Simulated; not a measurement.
**1T-NbTe2 monolayer in a perpendicular field**

Aim: how the 1T-NbTe2 monolayer screens a field along its normal, and what the field does to its bands. A positive field points along +c.

Method: plane-wave DFT, PBE-D3(BJ), built-in PAW (set soft_1); PAW set soft_1.

## 1. The starting structure

The cell holds 3 atoms: 2 Te and 1 Nb. Its edges and angles: a = 4.108 Å, b = 4.108 Å, c = 37.554 Å, α = 90.0°, β = 90.0°, γ = 120.0°. Vacuum lies along c.

## 2. Relaxation

The starting cell is a guess, so the in-plane lattice and the atoms are relaxed first, with the slab cut off from its images along the normal.

File input.yaml:

```yaml
crystal:
  lattice:
    - [4.107728, 0.0, 0.0]
    - [-2.053864, 3.5573967998, 0.0]
    - [0.0, 0.0, 37.5538589746]
  atoms:
    - { symbol: Te, position: [0.6666666667, 0.3333333333, 0.4566774352] }
    - { symbol: Nb, position: [0.0, 0.0, 0.5], spin: 1.0 }
    - { symbol: Te, position: [0.3333333333, 0.6666666667, 0.5433225648] }
  periodic: [true, true, false]
magnetization:
  spin_polarized: true
kpoints:
  mp_grid: { grid: [12, 12, 1] }
hamiltonian:
  xc: pbe
  dispersion: d3bj
  pseudopotentials: { kind: paw, paw: { folder: soft_1 } }
scf:
  occupations: { method: fermi_dirac, width: 0.05 }
  convergence: { dr2_threshold: 1.0e-09 }
relax:
  f_tol: 0.004
  max_steps: 90
  cell: {}
output:
  write_potential: true
  write_density: true
  volumetric_format: npy
```

Started as:

```
dft run input.yaml --threads 2 --pin off --max-ram 3072MiB --backend cpu --events-out ev --progress --plain --runs-dir out
```

Numbers of over 12 decimals in the logs are rounded to 6 here.

What it wrote:

```text
Warning: relax.cell: scf.convergence.dr2_threshold = 1e-9 eV is looser than the 1.70779824932e-10 eV advised for a relaxation that steers and ends on the stress (1e-10 eV for each atom of the cell: 3, times the square of relax.cell.stress_2d_tol = 0.05 N/m over 13.3 Å (the atoms' height at the walk's start and 5 Å past either face), 3.772e-2 GPa, over a crystal's default 0.05). What an SCF threshold leaves in a stress goes as its square root, and in the free energy as the threshold itself, and one threshold admits the most on a small cell: [figures from the program's tests cut] Set scf.convergence.dr2_threshold to 1.70779824932e-10 eV or tighter. [rest of the remark cut]
Engine: dft, aarch64-unknown-linux-gnu
Pseudopotentials: kind: paw
Pseudopotential: Te, paw, valence charge 16, recommended cutoff 420 eV (normal), soft_1/Te.paw
Pseudopotential: Nb, paw, valence charge 13, recommended cutoff 420 eV (normal), soft_1/Nb.paw
Functional definition: PBE
  parameter kappa = 0.804
  parameter beta = 0.066725
  exchange = pbe_x(kappa = kappa, mu = beta*pi^2/3)
  correlation = pbe_c(beta = beta)
Crystal: 3 atoms, lattice volume = 548.768 Å³
Basis set: ecut = 420 eV, 10601 PW (Γ), exchange–correlation on 60×60×512 points (8 copies of the dense FFT grid, shifted against one another)
Bands: 28, of which v1, the nominal top of the filled ones, is band 23 counted from 1 (22 counted from 0)
Symmetry: 12 space group operations
Space group: P-3m1 (ITA 164), of the structure as read, at distance tolerance 8.2e-5 Å
Magnetic group: BNS 164.85 (UNI 1315), of the structure as read, at distance tolerance 8.2e-5 Å
k-points: 19 of 144
Non-local potential: Te, projectors of the file, l = 0: 2, l = 1: 2, l = 2: 2, l = 3: 1
Non-local potential: Nb, projectors of the file, l = 0: 3, l = 1: 2, l = 2: 2, l = 3: 1
PAW form: soft (Blöchl's): semilocal exchange-correlation on the pseudo side does not see the compensation charge
PAW one-centre angular grid: Te, 590 points (default); XC on 64 Gauss nodes
PAW one-centre angular grid: Nb, 590 points (default); XC on 64 Gauss nodes
Initial density: superposition of atomic densities (neutral atoms: chi_scale 0, normalization atom)
Starting moments: Σ|m| = 1 μB on 1 of 3 sites
Initial wavefunctions: pseudopotential atomic-orbital guess
Functional: x = pbe(κ = 0.804, μ = 0.219515), c = pbe(β = 0.066725)
SCF iter   1: F=—  HF=-18514.119209 eV  |F-HF|=—  |Δ(HF+E_count)|=         —  Δρ=9.44e-3 (↑9.44e-3 ↓8.47e-3)  dr2=2.94e0  dr2_m=1.53e-2  M=0.833 μB ∫|m|=0.969 μB  β_m=0.30  ethr=3.10e-3  ⟨swp⟩=15.7  Hψ=7609  notcnv=0
Mixer restart at iter 1: flushing history
preconditioner: auto → LDOS  [metal: Δε(μ)=0.033 eV  Ē_g=6.899 eV  σ=0.050 eV  W_gap=0.16  n_scr=50 (ndim 8)  ℏωp=6.5 eV  f_vac=0.795  D(μ)=2.00/eV (n_scr^D=8)]
spin=Collinear: LDOS preconditioning applied to the charge; magnetization (m = ρ↑ − ρ↓) channel mixes plain (no charge-response kernel on spin).
SCF iter   2: F=—  HF=-18513.992580 eV  |F-HF|=—  |Δ(HF+E_count)|=   1.27e-1  Δρ=5.62e-3 (↑5.62e-3 ↓5.58e-3)  dr2=9.63e-1  dr2_m=8.19e-3  M=0.820 μB ∫|m|=0.977 μB  β_m=0.49  ethr=3.10e-3  ⟨swp⟩=3.2  Hψ=1966  notcnv=0
SCF iter   3: F=—  HF=-18514.049059 eV  |F-HF|=—  |Δ(HF+E_count)|=   5.65e-2  Δρ=1.81e-3 (↑1.40e-3 ↓1.81e-3)  dr2=3.02e-2  dr2_m=1.59e-3  M=0.818 μB ∫|m|=1.004 μB  β_m=0.65  ethr=2.14e-3  ⟨swp⟩=3.7  Hψ=2111  notcnv=0
SCF iter   4: F=—  HF=-18514.074995 eV  |F-HF|=—  |Δ(HF+E_count)|=         —  Δρ=5.26e-4 (↑5.08e-4 ↓5.26e-4)  dr2=3.00e-3  dr2_m=8.95e-4  M=0.857 μB ∫|m|=1.072 μB  β_m=0.65  ethr=6.71e-5  ⟨swp⟩=3.4  Hψ=2726  notcnv=0
SCF iter   5: F=—  HF=-18514.075775 eV  |F-HF|=—  |Δ(HF+E_count)|=   7.80e-4  Δρ=3.55e-4 (↑3.55e-4 ↓2.87e-4)  dr2=2.26e-4  dr2_m=4.70e-4  M=0.878 μB ∫|m|=1.106 μB  β_m=0.83  ethr=6.68e-6  ⟨swp⟩=3.3  Hψ=2437  notcnv=0
SCF iter   6: F=—  HF=-18514.076034 eV  |F-HF|=—  |Δ(HF+E_count)|=   2.59e-4  Δρ=1.81e-4 (↑1.81e-4 ↓1.65e-4)  dr2=8.69e-5  dr2_m=1.36e-4  M=0.891 μB ∫|m|=1.131 μB  β_m=0.91  ethr=5.02e-7  ⟨swp⟩=3.0  Hψ=2287  notcnv=0
SCF iter   7: F=—  HF=-18514.076183 eV  |F-HF|=—  |Δ(HF+E_count)|=   1.48e-4  Δρ=2.51e-5 (↑2.50e-5 ↓2.51e-5)  dr2=1.52e-6  dr2_m=2.55e-6  M=0.907 μB ∫|m|=1.163 μB  β_m=0.93  ethr=1.93e-7  ⟨swp⟩=3.3  Hψ=2355  notcnv=0
SCF iter   8: F=—  HF=-18514.076190 eV  |F-HF|=—  |Δ(HF+E_count)|=   6.91e-6  Δρ=5.68e-6 (↑5.68e-6 ↓5.01e-6)  dr2=2.30e-7  dr2_m=8.88e-8  M=0.909 μB ∫|m|=1.168 μB  β_m=0.94  ethr=3.37e-9  ⟨swp⟩=4.1  Hψ=2673  notcnv=0
SCF iter   9: F=—  HF=-18514.076190 eV  |F-HF|=—  |Δ(HF+E_count)|=   6.24e-7  Δρ=1.77e-6 (↑1.62e-6 ↓1.77e-6)  dr2=3.37e-8  dr2_m=7.93e-9  M=0.910 μB ∫|m|=1.169 μB  β_m=0.88  ethr=5.12e-10  ⟨swp⟩=3.0  Hψ=2256  notcnv=0
SCF iter  10: F=—  HF=-18514.076190 eV  |F-HF|=—  |Δ(HF+E_count)|=   7.75e-8  Δρ=3.83e-7 (↑3.83e-7 ↓3.41e-7)  dr2=1.97e-9  dr2_m=3.43e-10  M=0.910 μB ∫|m|=1.169 μB  β_m=0.89  ethr=7.48e-11  ⟨swp⟩=3.2  Hψ=2361  notcnv=0
SCF iter  11: F=-18514.076190 eV  HF=-18514.076190 eV  |F-HF|=9.09e-10  |Δ(HF+E_count)|=   6.05e-9  Δρ=1.09e-7 (↑8.27e-8 ↓1.09e-7)  dr2=1.58e-10  dr2_m=3.00e-11  M=0.910 μB ∫|m|=1.169 μB  ethr=2.22e-12  ⟨swp⟩=8.3  Hψ=7859  notcnv=0
SCF 1 converged in 11 iterations: F = -18514.076190 eV  dr2 = 1.58e-10
  greatest PAW one-centre occupation: 0.998 electrons in one spin orbital (limit 2), on the Nb atom at site 1 (counted from 0), in its partial waves of l = 0
relax step   1: F+E_penalty+E_count = -18514.07619042 eV  Δ(F+E_penalty+E_count) = +0.000e0 eV  max|allowed force component| = 7.444e-2 eV/Å  Δτ_max = 0.0000 Å  P = -5.043 N/m  Ω = 548.768 Å³  fix = [c, alpha, beta]  reactions: c -0.000 N/m  (11 SCF iters, accepted)
Crystal: 3 atoms, lattice volume = 496.605 Å³
Basis set: ecut = 420 eV, 9809 PW (Γ), exchange–correlation on 60×60×512 points (8 copies of the dense FFT grid, shifted against one another)
Initial density: handed on by an earlier stage of this run
Starting moments: Σ|m| = 1 μB on 1 of 3 sites; this step starts from the density that it was given
Initial wavefunctions: those handed on with the density
iter 1 solved again at ethr=7.63e-5 eV; its pass at ethr=3.10e-3 eV (dr2=3.44e-2 eV) is discarded
SCF iter   1: F=—  HF=-18514.517135 eV  |F-HF|=—  |Δ(HF+E_count)|=         —  Δρ=3.24e-3 (↑3.24e-3 ↓2.89e-3)  dr2=3.48e-2  dr2_m=3.34e-2  M=0.541 μB ∫|m|=0.769 μB  β_m=0.30  ethr=7.63e-5  ⟨swp⟩=3.1  Hψ=9143  notcnv=0
preconditioner: auto → LDOS  [metal: Δε(μ)=0.036 eV  Ē_g=6.838 eV  σ=0.050 eV  W_gap=0.18  n_scr=20 (ndim 8)  ℏωp=6.9 eV  f_vac=0.791  D(μ)=2.20/eV (n_scr^D=10)]
[...]
relax step   4: F+E_penalty+E_count = -18514.84443148 eV  Δ(F+E_penalty+E_count) = -1.987e-1 eV  max|allowed force component| = 2.784e-1 eV/Å  Δτ_max = 0.1914 Å  P = -1.021 N/m  Ω = 424.504 Å³  energy of the carried Pulay correction = +3.284e-3 eV  fix = [c, alpha, beta]  reactions: c -0.000 N/m  (10 SCF iters, accepted)
[...]
relax step   5: F+E_penalty+E_count = -18514.85308752 eV  Δ(F+E_penalty+E_count) = -8.656e-3 eV  max|allowed force component| = 5.069e-2 eV/Å  Δτ_max = 0.0217 Å  P = +0.156 N/m  Ω = 419.770 Å³  energy of the carried Pulay correction = +3.440e-3 eV  fix = [c, alpha, beta]  reactions: c +0.000 N/m  (10 SCF iters, accepted)
[...]
relax step   6: F+E_penalty+E_count = -18514.85332258 eV  Δ(F+E_penalty+E_count) = -2.351e-4 eV  max|allowed force component| = 3.480e-3 eV/Å  Δτ_max = 0.0045 Å  P = +0.005 N/m  Ω = 420.017 Å³  energy of the carried Pulay correction = +3.432e-3 eV  fix = [c, alpha, beta]  reactions: c +0.000 N/m  (7 SCF iters, accepted)
Basis set: ecut = 420 eV, 8105 PW (Γ), exchange–correlation on 50×50×512 points (8 copies of the dense FFT grid, shifted against one another)
Initial wavefunctions: pseudopotential atomic-orbital guess (no wavefunctions were taken with the density)
iter 1 solved again at ethr=1.34e-7 eV; its pass at ethr=3.10e-3 eV (dr2=6.05e-5 eV) is discarded
SCF iter   1: F=—  HF=-18514.851167 eV  |F-HF|=—  |Δ(HF+E_count)|=         —  Δρ=4.13e-5 (↑4.13e-5 ↓4.12e-5)  dr2=5.96e-6  dr2_m=8.12e-11  M=-0.000 μB ∫|m|=0.000 μB  β_m=0.65  ethr=1.34e-7  ⟨swp⟩=6.9  Hψ=13112  notcnv=0
preconditioner: auto → LDOS  [metal: Δε(μ)=0.074 eV  Ē_g=7.296 eV  σ=0.050 eV  W_gap=0.35  n_scr=18 (ndim 8)  ℏωp=7.5 eV  f_vac=0.785  D(μ)=2.79/eV (n_scr^D=12)]
spin=Collinear: LDOS preconditioning applied to the charge; magnetization (m = ρ↑ − ρ↓) channel mixes plain (no charge-response kernel on spin).
SCF iter   2: F=—  HF=-18514.851264 eV  |F-HF|=—  |Δ(HF+E_count)|=   9.72e-5  Δρ=1.27e-5 (↑1.27e-5 ↓1.27e-5)  dr2=6.05e-7  dr2_m=4.59e-11  M=-0.000 μB ∫|m|=0.000 μB  β_m=0.52  ethr=1.33e-8  ⟨swp⟩=3.0  Hψ=2111  notcnv=0
SCF iter   3: F=—  HF=-18514.851265 eV  |F-HF|=—  |Δ(HF+E_count)|=   1.10e-6  Δρ=5.33e-6 (↑5.32e-6 ↓5.33e-6)  dr2=7.22e-8  dr2_m=2.20e-11  M=-0.000 μB ∫|m|=0.000 μB  β_m=0.59  ethr=1.34e-9  ⟨swp⟩=4.0  Hψ=2503  notcnv=0
SCF iter   4: F=—  HF=-18514.851266 eV  |F-HF|=—  |Δ(HF+E_count)|=   2.76e-7  Δρ=1.04e-6 (↑1.03e-6 ↓1.04e-6)  dr2=6.45e-9  dr2_m=1.56e-11  M=-0.000 μB ∫|m|=0.000 μB  β_m=0.72  ethr=1.60e-10  ⟨swp⟩=3.3  Hψ=1997  notcnv=0
SCF iter   5: F=—  HF=-18514.851266 eV  |F-HF|=—  |Δ(HF+E_count)|=   2.28e-8  Δρ=1.82e-7 (↑1.64e-7 ↓1.82e-7)  dr2=5.88e-10  dr2_m=4.34e-12  M=-0.000 μB ∫|m|=0.000 μB  β_m=0.70  ethr=1.43e-11  ⟨swp⟩=3.5  Hψ=2325  notcnv=0
SCF iter   6: F=-18514.851266 eV  HF=-18514.851266 eV  |F-HF|=1.32e-9  |Δ(HF+E_count)|=   2.51e-9  Δρ=6.18e-8 (↑3.83e-8 ↓6.18e-8)  dr2=1.01e-10  dr2_m=1.10e-12  M=-0.000 μB ∫|m|=0.000 μB  ethr=1.31e-12  ⟨swp⟩=12.7  Hψ=8412  notcnv=0
the starting moments were not kept: the SCF closed with an absolute magnetisation of 7.7e-6 μB, where they sum to 1 μB in size (1 site). That is at most 0.1 of that sum. Measured as dr2_m measures the in/out step, that magnetisation stands 9.3e-12 eV from none, at or under the dr2_threshold of 1.0e-9 eV: it is no larger than a step whose dr2_m would equal this threshold.
SCF 7 converged in 6 iterations: F = -18514.851266 eV  dr2 = 1.01e-10
relax step   7: F+E_penalty+E_count = -18514.85126567 eV  Δ(F+E_penalty+E_count) = +2.057e-3 eV  max|allowed force component| = 2.876e-3 eV/Å  Δτ_max = 0.0000 Å  P = -0.009 N/m  Ω = 420.017 Å³  fix = [c, alpha, beta]  reactions: c -0.000 N/m  stress off target by 9.43e-3 N/m on what of the cell is left free  SCF on the basis re-selected at this cell (its energy is not comparable with the rows above)  (6 SCF iters)
basis re-selected at this cell: Δ(F+E_penalty+E_count) = +2.057e-3 eV, ΔP = -0.014 N/m vs the last step (what re-selecting the basis moved, of the pressure what is left beyond the Pulay correction that the steps carried, after the strain that the cell walked since its last selection, with what the two solves' SCF thresholds leave and, on support functions, any second-order correction that the steps lacked; it is no measure of the basis error at this ecutwfc). The dense FFT grid was sized anew with the basis: this SCF ran on 25×25×256 points, the steps before it on 30×30×256, so part of this shift can come from that change (see relax.cell in the input reference). [rest of the remark cut]
WARN: The input density's exchange-correlation potential varies sharply where the density is thin. Do not read a vacuum level from v_tot or v_xc, or from such a field of the output density. On a cell that repeats whose density bears no net charge and no dipole along the vacuum's axis use v_es (v_loc + v_h of the components); under efield.dipole_correction with no amplitude use v_es + v_field, which holds any external [...]
SCF converged after 6 iterations
Magnetization: -0.0000 μB (22.5000 up, 22.5000 down)
Absolute magnetization: 0.0000 μB (∫|ρ↑−ρ↓|, with the PAW one-centre terms)
Spin contamination: 0.0000 ħ² per cell (⟨S²⟩ above its minimum at these occupations)
Per-site moments (μB) at R_I (Å): [(1.1255913598420219e-7, 1.154335), (-4.834360017206276e-6, 1.154335), (1.1255913598874723e-7, 1.154335)]
Free energy (F): -18514.851266 eV
Harris-Foulkes:  -18514.851266 eV  (|F-HF|=1.32e-9)
Internal energy: -18514.828734 eV  (E = F + TS)
E sigma→0 (E₀):  -18514.840000 eV
Entropy (-TS):   -0.022532 eV (-7.511 meV/atom)
Fermi energy:    -4.597297 eV
--- Per-component energies (eV) ---
  E_band       = -1315.609800
  E_kinetic    = 716.883343
  E_local      = -126187.659479  (includes V_loc(G=0)·N_el)
  E_nonlocal   = 227.766245
  E_hartree    = 62621.546511
  E_xc         = -410.107318
  E_vxc        = -403.839763  (∫ρ·V_xc dr)
  E_paw        = -12426.103453  (= ΣΔE_a)
  E_vpaw       = -911.854362  (= ΣTr[D̂ρ^β])
  E_aug_tail   = 0.000215  (compensation charges beyond the density's cutoff)
  E_ewald      = 56944.033969
  E_disp       = -1.188768  (pairwise vdW)
  E_smearing   = -0.022532  (= −TS)
  E_closure    = 0.000000  (closes the sum)
  Σ components = -18514.851266   (vs F -18514.851266, Δ=0.00e0)
--- Forces (eV/Å), atoms counted from 1 ---
  atom   1  Te     0.00000000     0.00000000     0.00287586
  atom   2  Nb     0.00000000     0.00000000     0.00000000
  atom   3  Te    -0.00000000    -0.00000000    -0.00287586
  max |Σ_I F_I| component: 4.63e-18 eV/Å
--- 2D stress c σ (N/m, compression-positive) ---
       -0.009431      -0.000000      -0.000000
        0.000000      -0.009431      -0.000000
       -0.000000      -0.000000      -0.000000
  P = ½ c Tr σ = -0.0094 N/m
--- Band table (eV; the first three rows and the last of 38) ---
  k-point 0 ↑: bands = [... 19 lower, -6.3629, -4.9079, -4.3395, -4.3395, -3.1503, -3.1503, -0.6645, -0.6365, ... 1 higher]
  k-point 1 ↑: bands = [... 19 lower, -6.1456, -5.0099, -4.6432, -4.5687, -3.3208, -2.9873, -1.2030, -0.7587, ... 1 higher]
  k-point 2 ↑: bands = [... 19 lower, -6.2245, -5.8024, -4.9289, -4.8318, -3.4474, -2.8140, -1.9050, -0.9426, ... 1 higher]
  k-point 18 ↓: bands = [... 19 lower, -7.6375, -7.1323, -7.1323, -3.5140, -3.5140, -3.0010, -1.3264, -1.3264, ... 1 higher]
  the weakly bound empty levels are not read free of the cell's end (no_gap_told)
--- Relaxed structure (6 steps of the walk, 6 accepted, 1 SCFs on fresh bases) ---
  F+E_penalty+E_count = -18514.85126567 eV   max|allowed force component| = 2.876e-3 eV/Å   (the final SCF, on the basis selected at the relaxed cell)
  cell:  # Å, volume = 420.0166 Å³
    - [3.593690, 0.0, 0]
    - [-1.796845, 3.112227, 0]
    - [0, 0, 37.5538589746]
  atoms:
    - { symbol: Te, position: [0.666667, 0.333333, 0.449997] }
    - { symbol: Nb, position: [0, 0, 0.500000] }
    - { symbol: Te, position: [0.333333, 0.666667, 0.550003] }
```

Elapsed: 2.2 min, on 2 threads of Arm Neoverse V1, shared host; peak memory 1 GiB.

The steps of the relaxation:

```csv
step,energy less that of the first step (eV),largest force component (eV/Å),volume (Å³)
1,0.0000,0.0744,548.77
2,-0.4496,0.2441,496.61
3,-0.5696,1.4027,446.99
4,-0.7682,0.2784,424.50
5,-0.7769,0.0507,419.77
6,-0.7771,0.0035,420.02
7*,-0.7751,0.0029,420.02
```

Relaxation steps marked * repeat the geometry before them on a plane-wave basis chosen anew for their cell, so energy and pressure can jump there.

Forces are held to the 12 operations that the run works with; a distortion that breaks them can't arise in this run.

```csv
cell as run,before,after,change
a (Å),4.108,3.594,-12.5 %
b (Å),4.108,3.594,-12.5 %
```

The atoms that moved most (Å, along periodic axes as changes of fractional coordinates times the final cell, across vacuum about the mean position):

```csv
atom,dx,dy,dz,length
Te1,0.000,0.000,-0.251,0.251
Te3,0.000,0.000,0.251,0.251
```

Final coordinates:

```cif
data_structure
_symmetry_space_group_name_H-M 'P 1'
_symmetry_Int_Tables_number 1
_cell_length_a 3.5937
_cell_length_b 3.5937
_cell_length_c 37.5539
_cell_angle_alpha 90.000
_cell_angle_beta 90.000
_cell_angle_gamma 120.000
_cell_volume 420.02
loop_
_atom_site_label
_atom_site_type_symbol
_atom_site_fract_x
_atom_site_fract_y
_atom_site_fract_z
_atom_site_occupancy
Te1 Te 0.66667 0.33333 0.45000 1
Nb2 Nb 0.00000 0.00000 0.50000 1
Te3 Te 0.33333 0.66667 0.55000 1
```

This step gave:

| Property | Result |
| --- | --- |
| energy at zero smearing | -18514.8400 eV |

The lattice constant a goes from 4.108 to 3.594 Å.

(Part 1 of 2 ends here.)

[Logs are printed without paths, hosts, clocks, repeated set-up lines and the standing remarks that a program may print on its own settings, such as how far it seeks lower states.]

[Hosts, paths, dates, database ids (printed as entryN), source tags and the programs' standing remarks are cut or masked in the printed files.]

[Maps of the electrostatic potential energy from the program leave out the sawtooth potential of an applied field or a dipole correction, so their vacuum need not be flat; planar profiles and work functions include it.]
